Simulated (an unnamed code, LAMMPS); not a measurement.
# Glassy 67SiO2-13Li2O-10Na2O-10SrO (mol %) (113 atoms): cheaper and dearer calculations compared, part 2 of 3

Aim: see how far forces, energy, pressure and gap of glassy 67SiO2-13Li2O-10Na2O-10SrO (mol %) (113 atoms) move when the settings change, and what each change costs. A setting counts as converged where the r.m.s. difference of forces stays under 1 % of the r.m.s. force.

unnamed code; Kohn-Sham DFT, PBE, PAW (set soft_2), plane waves.

The cell: 26 Si, 10 Li, 8 Na, 4 Sr and 65 O. The quench rate of 25 K/ps is many orders above laboratory rates. The starting topology of bonds comes from the classical model. The Brillouin zone is sampled at Γ only, in a cell whose shortest periodic width is 11 Å.

So far. Step 4 (R2SCAN+rVV10 (500 eV)): Forces differ from the reference by 136 meV/Å r.m.s., 10 % of their size; the pressure by -4.7 GPa and the gap by +0.34 eV. It took 67 s and 9 cycles; the reference's time can't be set against it, since the two runs asked for unlike analyses.

## (5) Support functions medium

The cell is solved in localised support functions. Besides, the program derives a nominal cutoff of 464 eV for this run, against the reference's 420.

This step: Kohn-Sham DFT, PBE, PAW (set soft_2), localised support functions (medium) (unnamed code).

Contents of input.yaml:

```yaml
crystal:
  lattice:
    - [11.47424, 0.0, 0.0]
    - [0.0, 11.47424, 0.0]
    - [0.0, 0.0, 11.47424]
  atoms:
    [... the 113 atom lines of step 3 ...]
kpoints:
  mp_grid: { grid: [1, 1, 1] }
hamiltonian:
  xc: pbe
scf:
  occupations: { method: fixed }
  eigensolver: { kind: { support_functions: { accuracy: medium } } }
  max_iter: 150
output:
  forces: true
  stress: true
  populations: true
  dos:
    method: { smearing: { sigma: 0.08 } }
    de: 0.1
    projected: { site_lists: { Li: [Li], Na: [Na], O: [O], Si: [Si], Sr: [Sr] } }
  eigenvalues: true
```

On the command line:

```sh
dft run input.yaml --threads 8 --pin off --max-ram 15872MiB --backend cpu --events-out ev --progress --plain --runs-dir out
```

Numbers of over 12 decimals in the logs are rounded to 6 here.

Output:

```text
Warning: scf.eigensolver.kind.support_functions: disabling space-group detection — the functions' gradient is summed over unrotated k-points, so no spatial operation reduces the k-mesh or symmetrises the density; time reversal is kept, so that k and −k are solved as one point where they differ and the mesh holds both, and exact exchange and, on two spinor components, a DFT+U term hold to it where the run has them: [...]
Warning: basis.ecutwfc = 464 eV, auto-derived: no grid that the accuracy of the support functions lays serves the files at the lower one that their records recommend; a deck with other species or settings can derive another value
settings of this run that can trade accuracy for cost: scf.eigensolver.kind.support_functions [...]
[...]
Crystal: 113 atoms, lattice volume = 1510.678 Å³
Basis set: ecut = 464 eV, 34457 PW (Γ), exchange–correlation on 180×180×180 points (8 copies of the dense FFT grid, shifted against one another)
Bands: 382, of which v1, the nominal top of the filled ones, is band 318 counted from 1 (317 counted from 0)
Symmetry: 1 space group operations
k-points: 1
[...]
SCF iter   1: F=—  HF=-81656.726846 eV  |F-HF|=—  |Δ(HF+E_count)|=         —  Δρ=1.02e-1  dr2=1.95e2  ethr=1.00e-1
[...]
SCF iter  14: F=—  HF=-81649.701404 eV  |F-HF|=—  |Δ(HF+E_count)|=   2.02e-3  Δρ=1.28e-5  dr2=4.48e-6  ethr=2.70e-9  κ⁻¹=2.0e-5(r=7)
SCF iter  15: F=-81649.703112 eV  HF=-81649.703112 eV  |F-HF|=1.69e-7  |Δ(HF+E_count)|=   1.71e-3  Δρ=6.74e-6  dr2=1.27e-6  ethr=7.04e-10
SCF 1 converged in 15 iterations: F = -81649.734267 eV  dr2 = 1.27e-6
[...]
output.dos: on the support functions the solved levels are converged up to 7.066 eV from the Fermi level, so that the curves end at 6.533 eV, below the run's highest bands: a larger scf.n_extra_bands or scf.max_iter (beside forces or a stress its default or more) can extend them
SCF converged after 15 iterations
Stability not checked: this state was not tested for a lower state beside it, because the mixer in use, unlike msr1, does not test its closes by its own steps (another_mixer; see scf.mixing.algorithm and scf.lower_state_search)
Free energy (F): -81649.734267 eV
[...]
Internal energy: -81649.734267 eV  (E = F + TS)
E sigma→0 (E₀):  -81649.734267 eV
Fermi energy:    4.055024 eV
[...]
Σ components = -81649.734267   (vs F -81649.734267, Δ=0.00e0)
--- Forces (eV/Å), atoms counted from 1 ---
  atom   1  Si     0.39119368    -1.86374291    -0.44175075
  atom   2  Si     0.75206455    -2.03917138     0.69299686
  atom   3  Si     2.39688525     1.62216318     0.90476962
  atom   4  Si    -0.17561819     2.44392763     0.66317850
[...]
atom 113  O     -2.04024845     2.89040755     1.61115430
  max |Σ_I F_I| component: 3.80e-3 eV/Å
--- Stress (GPa, compression-positive) ---
        5.868523      -0.681786       0.213713
       -0.681786       4.815271      -0.221242
        0.213714      -0.221241       5.819342
  P = ⅓ Tr σ = 5.5010 GPa (55.010 kbar)
--- Band table (eV) ---
[...]
--- Löwdin populations: 113 sites ---
  site symbol       q [e]
     0     Si      2.3099
     1     Si      2.2313
     2     Si      2.3535
[...]
112      O      6.9981
  spilling = 0.011941 (of n_electrons = 636.000000)
[...]
```

Run time: 89 s. Hardware: 8 threads of Intel Xeon Platinum 8488C (Sapphire Rapids), shared host; peak memory 4.5 GiB; 11 min of CPU time.

The program notes that the band table was not solved further than the SCF left it and it switched symmetry off.

Keys that differ from the reference: support_functions.accuracy = "medium" and scf.max_iter = 150.

Forces differ from the reference by 0.55 meV/Å r.m.s., 0.041 % of their size, well within a tolerance of 1 %; the energy by -4.6 meV/atom. It took 89 s and 15 cycles; the reference's time can't be set against it, since the two runs asked for unlike analyses.

## (6) Charge +1 (smearing 0.025 eV, spin polarised)

One electron is taken out with the atoms held, which probes the frontier levels; spin is allowed. Besides, the occupations change to fermi-dirac smearing of 0.025 eV.

This step: Kohn-Sham DFT, PBE, PAW (set soft_2), plane waves (unnamed code).

input.yaml, the sections that differ from step 5:

```yaml
total_charge: 1
scf:
  occupations: { method: fermi_dirac, width: 0.025 }
  lower_state_search: "off"
output:
  forces: true
  stress: true
  populations: true
  dos:
    method: { smearing: { sigma: 0.15 } }
    de: 0.1
    projected: { site_lists: { Li: [Li], Na: [Na], O: [O], Si: [Si], Sr: [Sr] } }
  eigenvalues: true
  write_density: true
  write_potential: true
  volumetric_format: npy
magnetization:
  spin_polarized: true
# crystal, kpoints, hamiltonian: as in step 5
```

Output:

```text
[...]
Crystal: 113 atoms, lattice volume = 1510.678 Å³
Basis set: ecut = 420 eV, 29423 PW (Γ), exchange–correlation on 160×160×160 points (8 copies of the dense FFT grid, shifted against one another)
Bands: 431, of which v1, the nominal top of the filled ones, is band 318 counted from 1 (317 counted from 0)
Symmetry: 1 space group operations
[...]
k-points: 1
[...]
SCF iter   1: F=—  HF=-81725.645225 eV  |F-HF|=—  |Δ(HF+E_count)|=         —  Δρ=5.38e-2 (↑5.38e-2 ↓5.38e-2)  dr2=2.76e2  dr2_m=0.00e0  M=0.000 μB ∫|m|=0.000 μB  β_m=0.30  ethr=3.10e-3  ⟨swp⟩=8.0  Hψ=2260  notcnv=0  defer=43
[...]
spin=Collinear: Resta preconditioning applied to the charge; magnetization (m = ρ↑ − ρ↓) channel mixes plain (no charge-response kernel on spin).
SCF iter   2: F=—  HF=-81679.668403 eV  |F-HF|=—  |Δ(HF+E_count)|=    4.60e1  Δρ=3.09e-2 (↑3.09e-2 ↓3.09e-2)  dr2=8.07e1  dr2_m=0.00e0  M=0.000 μB ∫|m|=0.000 μB  β_m=0.39  ethr=3.10e-3  ⟨swp⟩=3.0  Hψ=801  notcnv=0  defer=107
SCF iter   3: F=—  HF=-81660.103980 eV  |F-HF|=—  |Δ(HF+E_count)|=    1.96e1  Δρ=1.69e-2 (↑1.69e-2 ↓1.69e-2)  dr2=2.41e1  dr2_m=0.00e0  M=0.000 μB ∫|m|=0.000 μB  β_m=0.48  ethr=3.10e-3  ⟨swp⟩=3.0  Hψ=810  notcnv=0  defer=108
[...]
SCF iter  33: F=—  HF=-81652.929146 eV  |F-HF|=—  |Δ(HF+E_count)|=   3.46e-8  Δρ=3.54e-6 (↑7.42e-7 ↓3.54e-6)  dr2=4.14e-7  dr2_m=3.30e-8  M=0.983 μB ∫|m|=1.079 μB  β_m=0.38  ethr=1.02e-10  ⟨swp⟩=2.0  Hψ=669  notcnv=0  defer=218
SCF iter  34: F=-81652.929146 eV  HF=-81652.929146 eV  |F-HF|=3.30e-8  |Δ(HF+E_count)|=   1.73e-8  Δρ=1.40e-6 (↑3.22e-7 ↓1.40e-6)  dr2=4.80e-8  dr2_m=7.12e-9  M=0.983 μB ∫|m|=1.079 μB  ethr=1.57e-11  ⟨swp⟩=21.5  Hψ=7285  notcnv=0
SCF 1 converged in 34 iterations: F = -81652.929146 eV  dr2 = 4.80e-8
[...]
SCF converged after 34 iterations
Magnetization: 0.9833 μB (317.9916 up, 317.0084 down)
Absolute magnetization: 1.0795 μB (∫|ρ↑−ρ↓|, with the PAW one-centre terms)
[...]
Per-site moments (μB) at R_I (Å): [(-1.072459224641462e-5, 0.636832), (-2.325041429541216e-6, 0.640677), (-1.8424473927019792e-5, 0.638785), (-2.0712819813818676e-5, 0.638647), (-0.000221573, [...]
Free energy (F): -81652.929146 eV
[...]
Internal energy: -81652.884801 eV  (E = F + TS)
E sigma→0 (E₀):  -81652.906973 eV
Entropy (-TS):   -0.044345 eV (-0.392 meV/atom)
Fermi energy:    3.452921 eV
[...]
Σ components = -81652.929146   (vs F -81652.929146, Δ=0.00e0)
--- Forces (eV/Å), atoms counted from 1 ---
  atom   1  Si     0.19863294    -1.77480194    -0.52824034
  atom   2  Si     0.75529419    -2.08591908     0.63910679
  atom   3  Si     2.16960288     1.79306134     0.93701956
  atom   4  Si    -0.28191683     2.12825867     0.83394564
[...]
atom 113  O     -2.30133853     3.00436376     1.51750082
  max |Σ_I F_I| component: 1.75e-4 eV/Å
--- Stress (GPa, compression-positive) ---
        6.381764      -0.748395       0.274314
       -0.748394       5.231280      -0.310225
        0.274315      -0.310224       6.251498
  P = ⅓ Tr σ = 5.9548 GPa (59.548 kbar)
--- Band table (eV) ---
[...]
--- Löwdin populations: 113 sites ---
  site symbol       q [e]    m [muB]
     0     Si      2.3043    -0.0002
     1     Si      2.2267    -0.0000
     2     Si      2.3512    -0.0002
[...]
112      O      6.8981     0.1953
  spilling = 0.011765 (of n_electrons = 635.000000)
```

Elapsed: 29 s, on 8 threads; peak memory 3.6 GiB; 3.4 min of CPU time.

The program notes that spin was on with no starting moments.

Keys that differ from the reference: magnetization.spin_polarized = true, scf.lower_state_search = "off", scf.occupations.method = "fermi_dirac", scf.occupations.width = 0.025 and total_charge = 1.

Forces differ from the reference by 175 meV/Å r.m.s., 13 % of their size. It took 29 s and 34 cycles; the reference's time can't be set against it, since the two runs asked for unlike analyses. The charged cell sits on a uniform background, and 3 levels, counted over both spins, are partly filled, with a moment of 0.98 μB; smearing, self-interaction or a start without moments can each leave the charge so.

The run gave:

```yaml
free_energy: -81652.9291 eV
free_energy_per_atom: -722.5923 eV/atom
scf_cycles: 34
pressure: 5.955 GPa
r_m_s_force_component: 1.346 eV/Å
longest_force: 5.536 eV/Å
fermi_energy: 3.453 eV
levels_partly_filled_by_over_2_per_cent: 3
total_moment: 0.9833 μB
absolute_moment: 1.08 μB
spilling_of_the_projection: 0.01176
```

Length of the force by element:

```tsv
element	coordination	atoms	mean length of the force (eV/Å)	spread	least	most
Li	all	10	0.978	0.472	0.306	1.94
Na	all	8	0.744	0.345	0.234	1.34
O	all	65	2.20	1.19	0.417	5.54
Si	all	26	2.59	0.769	0.885	4.82
Sr	all	4	0.593	0.206	0.367	0.927
```

Löwdin charges by element (they lack the spilled electrons, 0.066 e an atom on average):

```tsv
element	coordination	atoms	mean charge (e)	spread	least	most
Li	all	10	0.780	0.0165	0.753	0.801
Na	all	8	0.810	0.0186	0.772	0.837
O	all	65	-0.882	0.0896	-1.05	-0.786
Si	all	26	1.70	0.0383	1.63	1.78
Sr	all	4	1.81	0.0058	1.80	1.82
```

Magnetic moments by element:

```tsv
element	coordination	atoms	mean moment (μB)	spread	least	most
Li	all	10	0	1.0e-4	-2.0e-4	1.0e-4
Na	all	8	1.0e-4	1.0e-4	-1.0e-4	2.0e-4
O	all	65	0.0112	0.0248	0	0.128
Si	all	26	-2.0e-4	3.0e-4	-0.0013	0
Sr	all	4	2.0e-4	5.0e-4	-3.0e-4	0.0011
```

Density of states as counts of states in windows of 1 eV (from the Fermi level), total and the larger projections:

```tsv
from (eV)	to (eV)	total up	total down	O p	Si p	O s	Sr p
-18	-17	16.9	16.6	0.5	4.8	25.7	0.8
-17	-16	15.1	15.4	0.5	4.1	23.5	1.0
-16	-15	6.7	6.7	0.2	0.1	1.0	11.9
-15	-14	5.4	5.5	0.2	0.1	0.8	9.8
-14	-10	0.0	0.0	0.0	0.0	0.0	0.0
-10	-9	4.1	4.0	5.4	0.4	0.4	0.0
-9	-8	6.4	6.5	8.8	1.0	0.7	0.0
-8	-7	8.6	8.6	12.3	2.0	0.8	0.0
-7	-6	13.2	13.2	20.0	4.9	0.4	0.0
-6	-5	6.9	6.9	10.7	2.7	0.1	0.0
-5	-4	18.9	18.6	29.9	3.9	2.1	0.0
-4	-3	33.7	33.6	57.8	4.3	2.3	0.1
-3	-2	36.5	36.2	66.5	2.4	1.0	0.1
-2	-1	38.9	38.9	73.3	1.8	0.5	0.1
-1	0	27.5	26.8	52.1	0.7	0.2	0.0
0	1	0.3	1.7	2.0	0.0	0.0	0.0
1	3	0.0	0.0	0.0	0.0	0.0	0.0
3	4	1.1	1.1	0.1	0.0	0.3	0.0
4	5	2.4	2.4	0.3	0.2	0.4	0.0
```

Between -26 and -18 eV lie 114 more states.

The stored curve holds about 590 of the 635 electrons; the rest, give or take the few that broadening carries across the Fermi level, lie in deeper levels below its range.

The levels nearest the highest filled one (over half full), pooled over k-points and spins:

```tsv
level less the highest filled one (eV)	occupation
-0.127	0.994
-0.124	0.994
-0.101	0.984
-0.0696	0.947
-0.0041	0.563
0	0.523
3.51	0
3.52	0
4.15	0
4.16	0
4.84	0
4.85	0
```

Spin density in the ac plane at fractional y = 0.493, with atoms of Si and Li and Na and O within 0.2 Å of it.

Ten even steps from '0' (0.000 e/Å³) to '9' (0.055 e/Å³), each cell a mean:
```
00000000000000000000000000000000
00000000000000000000000000000000
00000000000000000000000000000000
00000000000000000000000000000000
00000000000000000000000000000000
00000000000000000000000000000000
00000000000000000000000000000000
00000000120000027331000000000000
00000000000000027693000000000000
00000000000000000011000000000000
00000000000000000000000000000000
00021000000000000000000000000000
00252000011000000000000000000000
01420000027200000000000000000000
00000000002100000000000000000000
00000000000000000000000000000000
00000000000000000000000000000000
00000100000000000000000000000000
00000000000000000000000000000000
00000000000000000000000000000000
00000000000000000000000000000000
00000000000000000000000000000000
00000000000000000000000000000000
00000000000000000000000000000000
```
Columns run along a (11.5 Å), rows up along c (11.5 Å). Atoms in or near the plane, at fractional coordinates: Si at (0.21, 0.12), Si at (0.73, 0.45), Li at (0.65, 0.96), Li at (0.47, 0.50), Na at (0.99, 0.67), O at (0.54, 0.65), O at (0.09, 0.46), O at (0.92, 0.89), O at (0.09, 0.04), O at (0.82, 0.32), O at (0.32, 0.41).

Valence density in the ac plane at fractional y = 0.493, with atoms of Si and Li and Na and O within 0.2 Å of it. It is the smooth field of the valence electrons, not physical close to the nuclei.

Values in units of 1e0 e/Å³, 13 rows by 16 columns, each cell a mean:
```
0.3 0.4 0.2 0.0 0.0 0.1 1.4 0.7 0.1 0.3 3.9 0.4 0.0 0.2 1.5 1.2
0.2 0.0 0.0 0.0 0.0 0.0 0.4 0.2 0.1 0.1 0.2 0.1 0.0 0.4 3.8 2.4
0.0 0.0 0.0 0.0 0.1 0.1 0.0 0.0 0.1 0.1 0.1 0.1 0.9 0.7 0.3 0.2
1.9 0.1 0.1 0.5 1.2 0.3 0.1 0.2 1.0 0.6 0.1 0.0 0.3 0.3 0.1 2.8
3.6 0.1 0.1 0.8 2.5 0.6 0.1 0.5 4.6 2.3 0.1 0.0 0.2 0.2 0.2 5.2
0.1 0.2 0.1 0.1 0.2 0.1 0.0 0.3 0.6 0.3 0.1 0.2 1.4 1.2 0.2 0.1
0.7 3.8 1.4 0.2 0.3 0.6 0.2 3.5 1.0 0.3 0.4 0.3 0.8 0.6 0.1 0.1
0.6 2.7 1.2 0.4 2.1 4.6 0.7 0.1 0.2 1.2 1.3 0.3 0.4 0.4 0.1 0.1
0.0 0.2 0.5 0.5 0.5 0.8 0.2 0.2 0.2 0.3 0.3 0.3 2.4 3.8 0.4 0.0
0.0 0.2 2.3 2.0 0.2 0.0 0.1 0.6 0.4 0.1 0.1 0.1 1.2 1.9 0.3 0.0
0.0 0.1 0.7 0.7 0.2 0.1 0.1 0.1 0.1 0.1 0.4 0.7 0.4 0.4 0.4 0.1
0.4 1.6 0.8 0.2 0.4 0.2 0.0 0.0 0.0 0.1 0.5 0.8 0.3 0.7 1.1 0.3
1.2 4.9 1.7 0.2 0.1 0.1 0.1 0.0 0.0 0.0 0.3 0.1 0.1 0.1 0.3 0.3
```
Columns run along a (11.5 Å), rows up along c (11.5 Å). Atoms in or near the plane, at fractional coordinates: Si at (0.21, 0.12), Si at (0.73, 0.45), Li at (0.65, 0.96), Li at (0.47, 0.50), Na at (0.99, 0.67), O at (0.54, 0.65), O at (0.09, 0.46), O at (0.92, 0.89), O at (0.09, 0.04), O at (0.82, 0.32), O at (0.32, 0.41).

[end of part 2 of 3]

[Logs are printed without paths, hosts, clocks, repeated set-up lines and the standing remarks that a program may print on its own settings, such as how far it seeks lower states.]

[Hosts, paths, dates, database ids (printed as entryN), source tags and the programs' standing remarks are cut or masked in the printed files.]
